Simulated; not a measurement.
# honeycomb sheet of ZnS: spin Hall conductivity from Wannier functions

Aim: the intrinsic spin Hall conductivity of honeycomb sheet of ZnS and its change with filling.

Program: an electronic-structure code. Level of theory: PBE, plane waves, spinors with spin–orbit coupling; Wannier interpolation. Results are calculated unless marked as measured.

This is a report of a sequence of runs, with most program output left out.

## 1. Starting point

The cell holds 2 atoms: 1 Zn and 1 S. Cell: a = 3.792 Å, b = 3.792 Å, c = 13.600 Å, α = 90.0°, β = 90.0°, γ = 120.0°. own sheet built from covalent radii, 13 A of vacuum; start for a relaxation. Vacuum lies along c.

 

## 2. Coarse relaxation

The built sheet is only a guess, so atoms and in-plane cell are relaxed first, cheaply: no spin–orbit coupling and a coarse mesh. The height of the cell is held.

Input file input.yaml:

```yaml
crystal:
  lattice:
    - [3.791926, 0.0, 0.0]
    - [-1.895963, 3.283904, 0.0]
    - [0.0, 0.0, 13.6]
  atoms:
    - { symbol: Zn, position: [0.33333333, 0.66666667, 0.52205882] }
    - { symbol: S, position: [0.66666667, 0.33333333, 0.47794118] }
kpoints:
  mp_grid: { grid: [5, 5, 1] }
scf:
  occupations: { method: fermi_dirac, width: 0.05 }
  max_iter: 100
hamiltonian:
  xc: pbe
relax:
  adjacent_minimum: "off"
  f_tol: 0.05
  max_steps: 40
  cell: { fix: [c, alpha, beta] }
```

Run with:

```
$ dft run input.yaml --threads 4 --pin off --max-ram 10240MiB --backend cpu --events-out ev --progress --plain --runs-dir out
```

Wall time 2.3 s (4 threads of Arm Neoverse V2, shared host); peak memory 0.37 GiB; 7.3 s of CPU time.

The steps of the relaxation:

```
step  energy less that of the first step (eV)  largest force component (eV/Å)  pressure (GPa)  volume (Å³)
   1                                   0.0000                          0.6963            0.08       169.35
   2                                  -0.0911                          0.4224           -0.16       174.98
   3                                  -0.1384                          0.1910           -0.31       179.10
   4                                  -0.1595                          0.0132            0.13       176.86
   5                                  -0.1602                          0.0015            0.00       177.87
  6*                                  -0.1611                          0.0016            0.00       177.87
```

Relaxation steps marked * repeat the geometry before them on a plane-wave basis chosen anew for their cell, so energy and pressure can jump there.

Forces are held to the 6 operations that the run works with; a distortion that breaks them can't arise in this run.

```
cell as run  before  after  change
      a (Å)   3.792  3.886  +2.5 %
      b (Å)   3.792  3.886  +2.5 %
```

The atoms that moved most (Å, along periodic axes as changes of fractional coordinates times the final cell, across vacuum about the mean position):

```
atom     dx     dy      dz  length
 Zn1  0.000  0.000  -0.298   0.298
  S2  0.000  0.000   0.298   0.298
```

The relaxed structure:

```xyz
2
Lattice="3.8861 0.0000 0.0000 -1.9431 3.3655 0.0000 0.0000 0.0000 13.6000" Properties=species:S:1:pos:R:3
Zn    0.0000    2.2436    6.8016
S     1.9431    1.1218    6.7984
```

## 3. Relaxation

A finer mesh and a tighter force limit carry the relaxation on; a new start also renews the basis for the changed cell.

Input file input.yaml:

```yaml
crystal:
  lattice:
    - [3.8861103918, 0.0, 0.0]
    - [-1.9430551959, 3.3654703212, 0.0]
    - [0.0, 0.0, 13.6]
  atoms:
    - { symbol: Zn, position: [0.3333333333, 0.6666666667, 0.5001194553] }
    - { symbol: S, position: [0.6666666667, 0.3333333333, 0.4998805447] }
kpoints:
  mp_grid: { grid: [7, 7, 1] }
scf:
  occupations: { method: fermi_dirac, width: 0.05 }
  max_iter: 100
hamiltonian:
  xc: pbe
relax:
  adjacent_minimum: "off"
  f_tol: 0.01
  max_steps: 60
  cell: { fix: [c, alpha, beta] }
```

Wall time 1 s (4 threads); peak memory 0.38 GiB.

Little changed from the start: no atom moved by 0.005 Å and no cell edge by 0.1 %.

## 4. SCF on spinors

Without spin–orbit coupling the spin Hall conductivity of a non-magnetic crystal vanishes, so the run uses two-component states. It also sets the energy scale for the windows of the Wannier step. A path through the zone is solved too, as a test for the model.

input.yaml, the sections that differ from step 3:

```yaml
kpoints:
  mp_grid: { grid: [6, 6, 1] }
  band_path:
    path:
      - [0.0, 0.0, 0.0]
      - [0.5, 0.0, 0.0]
      - [0.3333333333, 0.3333333333, 0.0]
      - [0.0, 0.0, 0.0]
    npoints: 15
scf:
  occupations: { method: fermi_dirac, width: 0.05 }
  n_extra_bands: 4
  max_iter: 120
magnetization:
  noncollinear: true
  spin_orbit: true
output:
  write_bands: true
  eigenvalues: true
checkpoint:
  write: ck
# crystal, hamiltonian: as in step 3
# relax: removed
```

It took 5.7 s on 4 threads; peak memory 0.68 GiB; 22 s of CPU time.

Numbers from this step:

```
Fermi energy                      : -2.233 eV
gap, the smaller of mesh and path : 2.54 eV
```

Electronic bands along the path, in eV, zero at the Fermi level; v1 is the highest filled band, c1 the lowest empty one:

```
          point     v4     v3     v2     v1    c1    c2    c3    c4
              Γ  -1.31  -1.31  -1.29  -1.29  1.25  1.25  4.16  4.16
0.47 of the way  -2.36  -2.36  -2.04  -2.04  2.80  2.80  4.43  4.43
              M  -2.80  -2.80  -1.57  -1.57  2.84  2.84  3.44  3.44
0.47 of the way  -3.48  -3.47  -1.50  -1.49  3.51  3.51  3.88  3.88
              K  -4.29  -4.28  -1.39  -1.38  3.60  3.60  5.18  5.22
0.53 of the way  -2.47  -2.45  -2.22  -2.21  3.39  3.39  4.34  4.34
              Γ  -1.31  -1.31  -1.29  -1.29  1.25  1.25  4.16  4.16
```

The run, held to time reversal, converged; its Fermi energy lies at -2.23 eV on this program's zero.

## 5. Topological invariants

The run restarts from the converged density, follows the filled states over planes of the zone, and reads parities where the symmetry of the state allows it.

input.yaml, the sections that differ from step 4:

```yaml
kpoints:
  mp_grid: { grid: [6, 6, 1] }
checkpoint:
  read: ck
output:
  topological_invariants: true
# crystal, scf, hamiltonian, magnetization: as in step 4
```

Wall time 5 s (4 threads); peak memory 0.66 GiB; 18 s of CPU time.

Planes of the zone:

```
normal   place  result
    b3  centre   ν = 0
```

The Z₂ index is 0: no edge states are protected by time reversal.

## 6. Overlaps and projections

Hall sums need up to millions of k-points, far too many to solve directly. Wannier functions carry the Hamiltonian from a coarse mesh to any point. States in the frozen window are kept exactly on the mesh, and the wide outer window gives the s and p orbitals states to project on.

Trial orbitals: Zn 4s, Zn 3d, S 3s and S 3p (20 spinor functions). The windows are counted from -2.25 eV, midway between the highest filled and the lowest empty state of the run before: outer to 10.0 eV above it, frozen to 0.9 eV.

input.yaml, as its differences from that of step 5:

```diff
@@ -22,2 +22,10 @@
 output:
-  topological_invariants: true
+  wannier:
+    kmesh: [4, 4, 1]
+    projections:
+      - { species: Zn, l: s, shell: 4 }
+      - { species: Zn, l: d, shell: 3 }
+      - { species: S, l: s, shell: 3 }
+      - { species: S, l: p, shell: 3 }
+    seedname: w
+    disentanglement: { window: [-16.63, 7.75], frozen_window: [-16.63, -1.33] }
```

It took 0.07 s on 4 threads; peak memory 0.096 GiB.

The run ended with an error.

The program's message: “Error: inconsistent input (output.wannier, hamiltonian.pseudopotentials): output.wannier: this run holds the 12 operations that detection took, and crystal.atoms[].position lies near others that were …”

The step ended without the program's own results. The step is repeated with the windows moved.

## 7. The Wannier set

The Wannier step is made anew for this run.

Trial orbitals: Zn 4s, Zn 3d, S 3s and S 3p (20 spinor functions). The windows are counted from -2.25 eV, midway between the highest filled and the lowest empty state of the run before: outer to 11.4 eV above it, frozen to 0.5 eV.

input.yaml, as its differences from that of step 6:

```diff
@@ -30,2 +30,2 @@
     seedname: w
-    disentanglement: { window: [-16.63, 7.75], frozen_window: [-16.63, -1.33] }
+    disentanglement: { window: [-16.63, 9.12], frozen_window: [-16.63, -1.73] }
```

Wall time 0.07 s (4 threads); peak memory 0.096 GiB.

The run ended with an error.

The program's message: “Error: inconsistent input (output.wannier, hamiltonian.pseudopotentials): output.wannier: this run holds the 12 operations that detection took, and crystal.atoms[].position lies near others that were …”

The step ended without the program's own results.

## 8. Outcome

```
Hall conductivities : none obtained
```

In words: No Hall value is taken from this chain: it ended before the sums over the zone.

[Logs and program files are shortened in this print: banners, set-up blocks, solver, clock and traceback lines can be left out without a mark of their own.]

[Logs are printed without paths, hosts, clocks, repeated set-up lines and the standing remarks that a program may print on its own settings, such as how far it seeks lower states.]

[Hosts, paths, dates, database ids (printed as entryN), source tags and the programs' standing remarks are cut or masked in the printed files.]

[Where a cell is said to come from a database of computed structures, the database is the Materials Project.]

[Lattice constants of own cells that a recipe calls measured were typed without a cited source.]
